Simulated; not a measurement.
# Stack of 1T-SnSe2 under 1T-ZnBr2, shifted by two thirds of the diagonal in a perpendicular field

What dipole does a perpendicular field induce in the stack of 1T-SnSe2 under 1T-ZnBr2, shifted by two thirds of the diagonal, and does the gap follow? A positive field points along +c.

Calculated with an electronic-structure code; plane-wave DFT, PBE-D3(BJ), built-in PAW.

Most raw output is cut from this account.

## (1) The structure

The cell holds 6 atoms: 2 Se, 1 Sn, 2 Br and 1 Zn. Cell: a = 3.592 Å, b = 3.592 Å, c = 47.187 Å, α = 90.0°, β = 90.0°, γ = 120.0°. Regions: layer 1: 1T-SnSe2, 3 atoms (2 Se and 1 Sn); layer 2: 1T-ZnBr2, 3 atoms (2 Br and 1 Zn). Vacuum lies along c.

## (2) Relaxation

The starting cell is a guess, so the in-plane lattice and the atoms are relaxed first, with the slab cut off from its images along the normal.

The input, input.yaml:

```yaml
crystal:
  lattice:
    - [3.592297, 0.0, 0.0]
    - [-1.7961485, 3.1110204599, 0.0]
    - [0.0, 0.0, 47.1871218151]
  atoms:
    - { symbol: Se, position: [0.6666666667, 0.3333333333, 0.4143079562] }
    - { symbol: Sn, position: [0.0, 0.0, 0.4366709333] }
    - { symbol: Se, position: [0.3333333333, 0.6666666667, 0.4590339103] }
    - { symbol: Br, position: [0.3333333333, 0.6666666667, 0.5257894122] }
    - { symbol: Zn, position: [0.6666666667, 0.3333333333, 0.555740728] }
    - { symbol: Br, position: [0.0, 0.0, 0.5856920438] }
  periodic: [true, true, false]
kpoints:
  mp_grid: { grid: [12, 12, 1] }
hamiltonian:
  xc: pbe
  dispersion: d3bj
scf:
  occupations: { method: fermi_dirac, width: 0.05 }
  convergence: { dr2_threshold: 1.0e-09 }
relax:
  f_tol: 0.004
  max_steps: 90
  cell: {}
output:
  write_potential: true
  write_density: true
  volumetric_format: npy
```

Launch:

```
$ dft run input.yaml --threads 4 --pin off --max-ram 6144MiB --backend cpu --events-out ev --progress --plain --runs-dir out
```

Wall time 5.1 min (4 threads of AMD EPYC (Zen 3), shared host); peak memory 1.2 GiB; 18 min of CPU time.

Step by step:

```
step  energy less that of the first step (eV)  largest force component (eV/Å)  volume (Å³)
   1                                   0.0000                          9.5096       527.35
   2                                  -3.2929                          5.9486       538.59
   3                                  -4.8648                          3.2728       545.80
   4                                  -5.6666                          1.4577       555.91
   5                                  -6.1286                          0.5381       571.93
   6                                  -6.2925                          0.1630       583.31
   7                                  -6.3383                          0.0447       586.87
   8                                  -6.3402                          0.0495       586.85
   9                                  -6.3405                          0.0015       586.95
 10*                                  -6.3448                          0.0023       586.95
```

Relaxation steps marked * repeat the geometry before them on a plane-wave basis chosen anew for their cell, so energy and pressure can jump there.

Forces are held to the 6 operations that the run works with; a distortion that breaks them can't arise in this run.

```
cell as run  before  after  change
      a (Å)   3.592  3.790  +5.5 %
      b (Å)   3.592  3.790  +5.5 %
```

The atoms that moved most (Å, along periodic axes as changes of fractional coordinates times the final cell, across vacuum about the mean position):

```
atom     dx     dy      dz  length
 Se1  0.000  0.000  -1.181   1.181
 Br6  0.000  0.000   0.686   0.686
 Sn2  0.000  0.000  -0.624   0.624
 Zn5  0.000  0.000   0.623   0.623
 Br4  0.000  0.000   0.564   0.564
 Se3  0.000  0.000  -0.068   0.068
```

The relaxed structure:

```cif
data_structure
_symmetry_space_group_name_H-M 'P 1'
_symmetry_Int_Tables_number 1
_cell_length_a 3.7899
_cell_length_b 3.7899
_cell_length_c 47.1871
_cell_angle_alpha 90.000
_cell_angle_beta 90.000
_cell_angle_gamma 120.000
_cell_volume 586.95
loop_
_atom_site_label
_atom_site_type_symbol
_atom_site_fract_x
_atom_site_fract_y
_atom_site_fract_z
_atom_site_occupancy
Se1 Se 0.66667 0.33333 0.38929 1
Sn2 Sn 0.00000 0.00000 0.42345 1
Se3 Se 0.33333 0.66667 0.45760 1
Br4 Br 0.33333 0.66667 0.53773 1
Zn5 Zn 0.66667 0.33333 0.56895 1
Br6 Br 0.00000 0.00000 0.60022 1
```

The lattice constant a goes from 3.592 to 3.790 Å.

## (3) Atoms held, field 0, start network

A sawtooth potential applies the field, turning back in the middle of the vacuum. With the dipole correction the typed value is the field outside the slab. The induced dipole is small, so the SCF threshold is tight.

The cell differs from the one that the last finished run ended in (c 47.187 → 27.954 Å).

The input, input.yaml:

```yaml
crystal:
  lattice:
    - [3.7898555204, 0.0, 0.0]
    - [-1.8949277602, 3.2821111573, 0.0]
    - [0.0, 0.0, 27.9535479158]
  atoms:
    - { symbol: Se, position: [0.6666666667, 0.3333333333, 0.3219627085] }
    - { symbol: Sn, position: [0.0, 0.0, 0.3796286815] }
    - { symbol: Se, position: [0.3333333333, 0.6666666667, 0.4372729875] }
    - { symbol: Br, position: [0.3333333333, 0.6666666667, 0.5725518895] }
    - { symbol: Zn, position: [0.6666666667, 0.3333333333, 0.6252431618] }
    - { symbol: Br, position: [0.0, 0.0, 0.6780372915] }
kpoints:
  mp_grid: { grid: [18, 18, 1] }
  band_path:
    path: [[0, 0, 0], [0.5, 0, 0], [0.33333333, 0.33333333, 0], [0, 0, 0]]
    npoints: 16
hamiltonian:
  xc: pbe
  dispersion: d3bj
scf:
  occupations: { method: fermi_dirac, width: 0.02585 }
  convergence: { dr2_threshold: 1.0e-10 }
efield:
  axis: 3
  dipole_correction: true
  ramp_position: 0.97
  ramp_width: 0.06
  amplitude: 0
output:
  dos: { projected: true, e_range: [-6, 5] }
  write_potential: true
  write_density: true
  volumetric_format: npy
  elf: true
```

Elapsed: 58 s, on 4 threads; peak memory 1.1 GiB; 3.4 min of CPU time.

Numbers from this step:

```
dipole along the normal            : 0.003782 e·Å
gap along the path                 : 0.7251 eV
smallest direct gap along the path : 1.113 eV
step between the vacuum levels     : -0.05500 eV
ionisation energy, upper face      : 5.823 eV
electron affinity, upper face      : 5.098 eV
ionisation energy, lower face      : 5.878 eV
gap, the smaller of path and mesh  : 0.7240 eV
```

Running mean over a fixed 2.8 Å (it still follows the layers) of the planar mean; the ramp of the sawtooth is left out. Table of electron's electrostatic potential energy less the Fermi level by z:

```
z (Å)  electron's electrostatic potential energy less the Fermi level (eV)
  3.5                                                                 5.50
  4.0                                                                 5.50
  4.5                                                                 5.50
  5.0                                                                 5.50
  5.5                                                                 5.49
  6.0                                                                 5.46
  6.5                                                                 5.31
  7.0                                                                 4.68
  7.5                                                                 3.41
  8.0                                                                 1.91
  8.5                                                                0.205
  9.0                                                                -1.35
  9.5                                                                -2.35
 10.0                                                                -3.01
 10.5                                                                -3.31
 11.0                                                                -3.20
 11.5                                                                -2.70
 12.0                                                                -1.86
 12.5                                                               -0.586
 13.0                                                                 1.10
 13.5                                                                 2.56
 14.0                                                                 3.36
 14.5                                                                 2.33
 15.0                                                               0.0550
 15.5                                                                -1.69
 16.0                                                                -3.42
 16.5                                                                -5.09
 17.0                                                                -5.57
 17.5                                                                -5.44
 18.0                                                                -5.56
 18.5                                                                -4.97
 19.0                                                                -3.23
 19.5                                                                -1.51
 20.0                                                                0.363
 20.5                                                                 2.93
 21.0                                                                 4.80
 21.5                                                                 5.32
 22.0                                                                 5.42
 22.5                                                                 5.44
 23.0                                                                 5.45
 23.5                                                                 5.45
 24.0                                                                 5.45
 24.5                                                                 5.45
```

The density of states has structure finer than the step of the table below, so its rows give means over 0.2 eV, whole bins alone (the curve runs from -6 to 2.33 eV). Peaks (eV: height): -5.64: 8.75, -4.40: 5.72, -3.24: 9.37, -2.86: 11.9, -2.09: 13.0, -1.20: 20.0, -0.93: 7.44.

Table of density of states by energy, zero at the Fermi level of the run, which the smearing sets inside the gap; means over each step:

energy (eV), density of states (states/eV a cell) and a bar:
```
     -5.8        0.0 
     -5.6        4.2 ##############
     -5.4        2.1 #######
     -5.2        2.2 ########
     -5.0        0.9 ###
     -4.8        2.5 #########
     -4.6        3.3 ###########
     -4.4        4.4 ###############
     -4.2        2.7 #########
     -4.0        2.8 ##########
     -3.8        3.0 ##########
     -3.6        3.8 #############
     -3.4        4.8 ################
     -3.2        6.7 #######################
     -3.0        5.3 ##################
     -2.8        5.8 ####################
     -2.6        4.3 ###############
     -2.4        5.0 #################
     -2.2        6.8 #######################
     -2.0        8.7 ##############################
     -1.8        5.9 ####################
     -1.6        4.4 ###############
     -1.4        3.0 ##########
     -1.2        6.7 #######################
     -1.0        4.0 ##############
     -0.8        3.3 ###########
     -0.6        1.8 ######
     -0.4        0.9 ###
     -0.2        0.0 
      0.0        0.0 
      0.2        0.0 
      0.4        0.4 #
      0.6        0.7 ##
      0.8        0.8 ###
      1.0        0.9 ###
      1.2        1.4 #####
      1.4        2.3 ########
      1.6        1.4 #####
      1.8        1.5 #####
      2.0        1.5 #####
      2.2        1.4 #####
```

Projected DOS per atom over height of the atomic layer and energy from the Fermi level. Layers: Se Sn Se Br Zn Br from below.

Ten even steps from '0' (0.00 states/eV) to '9' (3.23 states/eV), each cell a mean:
```
000020
111000
121000
010000
000000
000000
000000
201000
505000
606000
303303
201909
212505
323303
212505
111303
111202
111202
111202
000111
000333
000000
```
Columns: height of the atomic layer (Å) from 9 to 19.0 (not evenly spaced); rows upwards: energy from the Fermi level (eV) from -5.96 to 2.32.

Electronic bands along the path, in eV, zero at the Fermi level of the run, which the smearing sets inside the gap:

```
  point  band 33  band 34  band 35  band 36  band 37  band 38  band 39  band 40
      Γ    -0.83    -0.83    -0.44    -0.44     1.25     2.04     2.81     3.89
halfway    -1.93    -1.69    -1.30    -0.51     1.46     2.66     3.73     4.73
      M    -2.05    -1.81    -1.21    -0.77     0.35     1.87     3.66     4.75
halfway    -2.19    -2.04    -1.35    -1.18     1.11     2.38     4.59     4.74
      K    -2.24    -2.16    -1.38    -1.30     1.33     2.68     4.70     4.70
halfway    -2.05    -1.82    -1.38    -0.94     1.81     2.83     4.30     4.63
      Γ    -0.83    -0.83    -0.44    -0.44     1.25     2.04     2.81     3.89
```

Valence density in the ca plane at fractional y = 0.000, with atoms of Sn and Br within 0.2 Å of it. It is the smooth field of the valence electrons, not physical close to the nuclei.

Ten steps, logarithmic in the rise over the least value, from '0' (0 e/Å³) to '9' (14 e/Å³), each cell a mean:
```
00000000000000000000125898521000000000000001
00000000000000000001123565321100000000000001
00000000000000000011122232221110000000111111
00000000000000000112221111122211000001222211
00000000000000000122221111122221000011232221
00000000000000000112221111122211000001222221
00000000000000000011222222222110000001122111
00000000000000000001122444221100000000111111
00000000000000000000124787421000000000000001
00000000000000000000125899621000000000000001
```
Columns run along c (16.0 Å, from fractional 0.06 to 0.64 of the cell), rows up along a (3.8 Å). Atoms in or near the plane, at fractional coordinates: Sn at (0.38, 0.00).

ELF in the ca plane at fractional y = 0.000, with atoms of Sn and Br within 0.2 Å of it. It is the smooth field of the valence electrons, not physical close to the nuclei.

Ten even steps from '0' (0.00) to '9' (0.82), each cell a mean:
```
00000000000000000001222000232100000000000004
00000000000000000112333222333211000001121102
00000000000000012456654333456654200025665311
00000000000000125788875323578887400157898521
00000000000000136888875212578888500268999521
00000000000000135788875322578887400268998521
00000000000000013577765323467775300146776411
00000000000000001234443333344432100012343111
00000000000000000001233101332100000000000003
00000000000000000000222000232000000000000004
```
Columns run along c (16.0 Å, from fractional 0.06 to 0.64 of the cell), rows up along a (3.8 Å). Atoms in or near the plane, at fractional coordinates: Sn at (0.38, 0.00).

Electrostatic potential energy in the ca plane at fractional y = 0.000, with atoms of Sn and Br within 0.2 Å of it. With pseudopotentials it is smooth inside the atoms' cores, unlike the true potential.

Ten even steps from '0' (-29 eV) to '9' (5 eV), each cell a mean:
```
98736995479999999999999998300006999999999999
99853443689999999999999998720048999999999999
98876556888999999999999888876789999999999999
88888888888899999998888888889999999999999999
77788888877899999998778877899999999999999999
87888888877899999998888878899999999999999999
88887677888899999999888888888899999999999999
98864334789999999999999998853368999999999999
98744873589999999999999998500017999999999999
98638996479999999999999998200005999999999999
```
Columns run along c (16.0 Å, from fractional 0.31 to 0.89 of the cell; values clipped at the 3rd and 97th percentile), rows up along a (3.8 Å). Atoms in or near the plane, at fractional coordinates: Sn at (0.38, 0.00), Br at (0.68, 0.00).

The gap is 0.72 eV, with the valence edge 5.82 eV and the conduction edge 5.10 eV under the upper vacuum level.

## (4) Single point, field 0.1 V/Å

Changes to input.yaml since step 3:

```diff
@@ -26,7 +26,6 @@
   dipole_correction: true
-  ramp_position: 0.97
-  ramp_width: 0.06
-  amplitude: 0
+  ramp_position: 0.9606
+  ramp_width: 0.0787
+  amplitude: 0.1
 output:
-  dos: { projected: true, e_range: [-6, 5] }
   write_potential: true
@@ -34,2 +33 @@
   volumetric_format: npy
-  elf: true
```

Wall time 59 s (4 threads); peak memory 1.1 GiB.

The dipole is 0.0725 e·Å, 0.0687 e·Å from its value without field, and the gap 0.724 eV.

## (5) Atoms held, field -0.1 V/Å

Changes to input.yaml since step 4:

```diff
@@ -28,3 +28,3 @@
   ramp_width: 0.0787
-  amplitude: 0.1
+  amplitude: -0.1
 output:
```

The job ended after 54 s (4 threads; peak memory 1.1 GiB).

The dipole is -0.0649 e·Å, -0.0687 e·Å from its value without field, and the gap 0.723 eV.

## (6) Response, atoms held

This step: plane-wave DFT, PBE-D3(BJ), built-in PAW; response to a field along the normal, atoms held.

The dipoles give the slope, and the difference of two potentials shows where the field is screened.

Numbers from this step:

```yaml
equivalent_conductor_thickness_p_eps_0ae: 9.993 Å
distance_between_the_outer_atoms: 9.954 Å
```

Dipole of the cell against applied field:

```
applied field (V/Å)  dipole of the cell (e·Å)
            -0.1000                   -0.0649
             0.0000                   0.00378
             0.1000                    0.0725
```

Local field over the applied field, running mean. From the potentials at -0.1 and 0.1 V/Å; running mean over 2.8 Å. Local field over applied field against z:

z (Å), local field over applied field and a bar:
```
        5      0.995 ##############################
        6      0.959 #############################
        7      0.784 #######################
        8      0.466 #############
        9      0.173 ####
       10      0.056 
       11      0.046 
       12      0.124 ##
       13      0.349 ##########
       14      0.515 ###############
       15      0.434 ############
       16      0.233 ######
       17      0.146 ###
       18      0.151 ###
       19      0.259 #######
       20      0.527 ###############
       21      0.825 #########################
       22      0.972 #############################
       23      0.997 ##############################
```

Electrons, planar mean, per unit field. Table of induced electron density by z:

```
z (Å)  induced electron density (e/Å³ per V/Å)
  4.5                                   5.0e-6
  5.0                                   1.7e-5
  5.5                                   5.3e-5
  6.0                                   1.6e-4
  6.5                                   4.5e-4
  7.0                                  0.00114
  7.5                                  0.00248
  8.0                                  0.00355
  8.5                                  0.00202
  9.0                                   9.2e-4
  9.5                                   3.9e-4
 10.0                                 -0.00102
 10.5                                  -2.2e-4
 11.0                                   8.3e-4
 11.5                                   3.0e-4
 12.0                                  -6.4e-4
 12.5                                 -0.00122
 13.0                                 -0.00304
 13.5                                 -0.00269
 14.0                                  -6.6e-4
 14.5                                  0.00149
 15.0                                  0.00324
 15.5                                  0.00197
 16.0                                   7.8e-4
 16.5                                  -3.1e-4
 17.0                                 -0.00135
 17.5                                   2.8e-5
 18.0                                  0.00137
 18.5                                   1.6e-4
 19.0                                  -9.4e-4
 19.5                                 -0.00230
 20.0                                 -0.00351
 20.5                                 -0.00210
 21.0                                  -8.5e-4
 21.5                                  -3.0e-4
 22.0                                  -9.7e-5
 22.5                                  -2.9e-5
 23.0                                  -8.2e-6
 23.5                                  -2.3e-6
```

The smaller of the gaps on the path and on the k-mesh, counted as 0 under 0.03 eV. The gap stays at 0.724 eV for applied field from -0.1 to 0.1 V/Å.

By hand: between -0.1 and 0.1 V/Å the dipole changes by 0.1374 e·Å, a slope of 0.6870 e·Å²/V. A perfect conductor of thickness t has p = ε₀AEt, so t = 180.95 × 0.6870 / 12.439 = 9.99 Å (e/ε₀ = 180.95 V·Å, A in Å²).

The induced dipole is that of a conductor 9.99 Å thick.

## (7) Outcome

| Item | Value |
| --- | --- |
| gap without field | 0.724 eV |
| ionisation energy, upper face | 5.82 eV |
| electron affinity, upper face | 5.10 eV |
| step between the vacuum levels | -0.0550 eV |
| equivalent conductor thickness, atoms held | 9.99 Å |

In words: The induced dipole equals that of a perfect conductor 9.99 Å thick, while the outer atoms lie 9.95 Å apart; an out-of-plane ε follows only once a thickness t is chosen, by 1 − 1/ε = 9.99 Å / t. The two faces differ: the vacuum level above lies 0.05 eV lower than the one below. The gap stays within 0.01 eV of 0.72 eV over the fields run, up to 0.1 V/Å in size. Semilocal functionals give gaps that are too small, and excitons are not included. Spin-orbit coupling is left out, which matters for the bands of elements this heavy.

[Logs are printed without paths, hosts, clocks, repeated set-up lines and the standing remarks that a program may print on its own settings, such as how far it seeks lower states.]

[Hosts, paths, dates, database ids (printed as entryN), source tags and the programs' standing remarks are cut or masked in the printed files.]

[Maps of the electrostatic potential energy from the program leave out the sawtooth potential of an applied field or a dipole correction, so their vacuum need not be flat; planar profiles and work functions include it.]

[The density of states shown here was stored with 400 of the rows of the run's finer table, so its peaks can read low, often by over a quarter, or be missed, and its means over a window can be off by a tenth or more.]
